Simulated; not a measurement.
# What other settings do to the phonons of KRbPdC2 (built on the sites of a database entry of Rb2PdC2), part 3 of 3

Aim: a phonon run on KRbPdC2 (built on the sites of a database entry of Rb2PdC2) at the usual settings, then tests of other inputs against it.

DFT PBEsol, scalar-relativistic, plane waves, PAW.

So far, highest frequency on the path or at a solved wavevector (cm⁻¹): step 3 (the dispersion) 1843; step 4 (test: SCF threshold 1e-05 eV) 1843.

The structure was built from a prototype and need not be the compound's stable phase.

### 5. Test: spin polarisation on

The change under test: spin polarisation on. A non-magnetic cell should fall back to the same result. Against the base run the input also has no typed dielectric and Born tensors, no q mesh and Gaussian smearing of 0.05 eV.

Input file input.yaml:

```yaml
crystal:
  lattice:
    - [5.2148474285, 0.0, 0.0]
    - [-2.6074237142, 4.5161903499, 0.0]
    - [0.0, 0.0, 5.2390560334]
  atoms:
    - { symbol: Rb, position: [0.3333333333, 0.6666666667, 0.2804376921], spin: 1.0 }
    - { symbol: K, position: [0.6666666667, 0.3333333333, 0.7232373603] }
    - { symbol: Pd, position: [0.0, 0.0, -0.001957735] }
    - { symbol: C, position: [0.0, 0.0, 0.3780212661] }
    - { symbol: C, position: [0.0, 0.0, 0.6202614166] }
kpoints:
  mp_grid: { grid: [6, 6, 4] }
hamiltonian:
  xc: pbesol
scf:
  occupations: { method: gaussian, width: 0.05 }
output:
  eigenvalues: true
  populations: true
magnetization:
  spin_polarized: true
phonons:
  method: dfpt
```

On the command line:

```bash
$ dft run input.yaml --threads 8 --pin off --max-ram 14336MiB --backend cpu --events-out ev --progress --plain --runs-dir out
```

Numbers of over 12 decimals in the logs are rounded to 6 here.

Log:

```text
[...]
Crystal: 5 atoms, lattice volume = 123.386 Å³
Basis set: ecut = 420 eV, 2411 PW (Γ), exchange–correlation on 72×72×72 points (8 copies of the dense FFT grid, shifted against one another)
Bands: 28, of which v1, the nominal top of the filled ones, is band 22 counted from 1 (21 counted from 0)
Symmetry: 6 space group operations
[...]
k-points: 24 of 144 (time reversal used)
[...]
Starting moments: Σ|m| = 1 μB on 1 of 5 sites
[...]
SCF 1 converged in 14 iterations: F = -12132.674697 eV  dr2 = 4.25e-10
[...]
Bands: 27, of which v1, the nominal top of the filled ones, is band 22 counted from 1 (21 counted from 0)
k-points: 47 of 144 (irreducible under 2 space group operations, time reversal used)
[...]
Stability of the state it starts from, as read at its close in the collinear treatment: not read negative (Ritz values of 1 − χ₀K, real part plus size of imaginary part, from 0.91 to 0.92, by its mixing steps under the symmetry group of the SCF that read it); its run was given moments
iter 1 solved again at ethr=9.30e-8 eV; its pass at ethr=3.10e-3 eV (dr2=4.09e-5 eV) is discarded
SCF iter   1: F=—  HF=-12132.674699 eV  |F-HF|=—  |Δ(HF+E_count)|=         —  Δρ=4.07e-7 (↑4.07e-7 ↓4.07e-7)  dr2=8.04e-10  dr2_m=0.00e0  M=0.000 μB ∫|m|=0.000 μB  β_m=0.30  ethr=9.30e-8  ⟨swp⟩=4.5  Hψ=10207  notcnv=0
eigensolver tolerance schedule: the retry pair's looser diagonalisation over-reported the residual by 50916.06 of it (diagonalisation noise at an unbounded share of the residual, at the tolerance the schedule requests for it); recorded, not acted on — ethr = c·dr2/N_el stays at c = 1.0e-1
[...]
spin=Collinear: Resta preconditioning applied to the charge; magnetization (m = ρ↑ − ρ↓) channel mixes plain (no charge-response kernel on spin).
SCF iter   2: F=—  HF=-12132.674697 eV  |F-HF|=—  |Δ(HF+E_count)|=   1.75e-6  Δρ=1.78e-7 (↑1.78e-7 ↓1.78e-7)  dr2=2.48e-10  dr2_m=0.00e0  M=0.000 μB ∫|m|=0.000 μB  β_m=0.32  ethr=1.83e-12  ⟨swp⟩=4.0  Hψ=3787  notcnv=0
[...]
SCF iter   6: F=-12132.674697 eV  HF=-12132.674697 eV  |F-HF|=1.82e-12  |Δ(HF+E_count)|=  5.46e-12  Δρ=2.46e-8 (↑2.46e-8 ↓2.46e-8)  dr2=3.87e-12  dr2_m=0.00e0  M=0.000 μB ∫|m|=0.000 μB  ethr=1.00e-12  ⟨swp⟩=5.7  Hψ=5448  notcnv=0
SCF 2 converged in 6 iterations: F = -12132.674697 eV  dr2 = 3.87e-12
[...]
SCF converged after 6 iterations
Magnetization: 0.0000 μB (22.0000 up, 22.0000 down)
Absolute magnetization: 0.0000 μB (∫|ρ↑−ρ↓|)
[...]
Per-site moments (μB) at R_I (Å): [(0.0, 1.259730), (0.0, 1.261733), (0.0, 0.816426), (0.0, 0.523508), (0.0, 0.523508)]
Free energy (F): -12132.674697 eV
[...]
Internal energy: -12132.674697 eV  (E = F + TS)
E sigma→0 (E₀):  -12132.674697 eV
Fermi energy:    5.985823 eV
[...]
--- Band table (eV; the first three rows and the last of 94) ---
  k-point 0 ↑: bands = [... 18 lower, 3.2887, 3.7775, 4.0978, 4.0978, 9.2340, 9.3512, 10.4123, 10.4123, ... 1 higher]
  k-point 1 ↑: bands = [... 18 lower, 4.0846, 4.0846, 4.3617, 4.3617, 8.7834, 8.7834, 9.0360, 9.9037, ... 1 higher]
  k-point 2 ↑: bands = [... 18 lower, 4.0845, 4.0845, 5.2679, 5.2679, 7.7088, 7.7088, 8.9822, 9.8881, ... 1 higher]
  k-point 46 ↓: bands = [... 18 lower, 4.1005, 4.2643, 4.3904, 4.6509, 7.5782, 8.4585, 9.2797, 10.1562, ... 1 higher]
[...]
ASR residual: 7.012e-5 → 0.000e0 eV/Å²; symmetrization residual: 5.446e-6 eV/Å²
  ASR residual per site (eV/Å²): 5.64e-5 2.02e-5 1.78e-5 6.67e-5 7.01e-5
[...]
non-analytic LO–TO correction: not included (Born effective charges unavailable; polar crystals: no LO–TO splitting at Γ)
--- Löwdin populations: 5 sites ---
  site symbol       q [e]    m [muB]
     0     Rb      8.4024     0.0000
     1      K      8.4287     0.0000
     2     Pd     17.3847     0.0000
     3      C      4.7147     0.0000
     4      C      4.7132     0.0000
  spilling = 0.008098 (of n_electrons = 44.000000)
```

The job ended after 43 s (8 threads of Arm Neoverse V2, shared host; peak memory 1.2 GiB).

This step gave:

```yaml
gap_by_spin: 1.436, 1.436 eV
sum_rule_residual_before_enforcement: 7.01e-5 eV/Å²
```

Without the LO-TO term. Patterns of degenerate modes are one choice out of their space. The modes at Γ (shares of kinetic energy by element, %):

| mode | frequency (cm⁻¹) | symmetry | Rb % | K % | Pd % | C % |
| --- | --- | --- | --- | --- | --- | --- |
| 1 | 0.0 | acoustic | 34 | 15 | 42 | 9 |
| 2 | 0.0 | acoustic | 34 | 15 | 42 | 9 |
| 3 | 0.0 | acoustic | 34 | 15 | 42 | 9 |
| 4 | 43.0 | A1 | 42 | 10 | 39 | 9 |
| 5 | 83.0 | A1 | 25 | 75 | 0 | 0 |
| 6 | 98.4 | E | 64 | 16 | 18 | 2 |
| 7 | 98.4 | E | 64 | 16 | 18 | 2 |
| 8 | 113.1 | E | 1 | 67 | 30 | 1 |
| 9 | 113.1 | E | 1 | 67 | 30 | 1 |
| 10 | 301.0 | E | 1 | 1 | 10 | 88 |
| 11 | 301.0 | E | 1 | 1 | 10 | 88 |
| 12 | 352.5 | E | 1 | 0 | 0 | 99 |
| 13 | 352.5 | E | 1 | 0 | 0 | 99 |
| 14 | 528.1 | A1 | 0 | 0 | 19 | 81 |
| 15 | 1842.7 | A1 | 0 | 0 | 0 | 100 |

With spin polarisation on the modes at Γ move by less than 0.1 cm⁻¹.

### 6. What came out

```json
{"highest optical mode at the zone centre (no LO-TO term), base": "1843 cm⁻¹", "lowest optical zone-centre mode, base": "43.0 cm⁻¹", "highest optical mode at the zone centre (no LO-TO term), SCF threshold 1e-05 eV": "1843 cm⁻¹", "lowest optical zone-centre mode, SCF threshold 1e-05 eV": "43.0 cm⁻¹", "highest optical mode at the zone centre (no LO-TO term), spin polarisation on": "1843 cm⁻¹", "lowest optical zone-centre mode, spin polarisation on": "43.0 cm⁻¹"}
```

**Reading.** With SCF threshold 1e-05 eV the modes on the same q mesh, paired by rank, move by less than 0.1 cm⁻¹. With spin polarisation on the modes at Γ move by less than 0.1 cm⁻¹. With the field response the log warns that the k mesh is coarse for the force constants too, so the frequencies may not be converged. The program warns that the interpolation holds no quadrupole term, so branches close to Γ can be off in this crystal. In at least one run the field response is not settled by the k meshes in reach, so its dielectric tensor, Born charges and longitudinal modes are rough. The starting cell was built on a prototype and not taken from a measurement, so the phase need not exist. These are harmonic frequencies at zero temperature: anharmonic shifts, linewidths and thermal expansion are left out.

[Logs are printed without paths, hosts, clocks, repeated set-up lines and the standing remarks that a program may print on its own settings, such as how far it seeks lower states.]

[Hosts, paths, dates, database ids (printed as entryN), source tags and the programs' standing remarks are cut or masked in the printed files.]
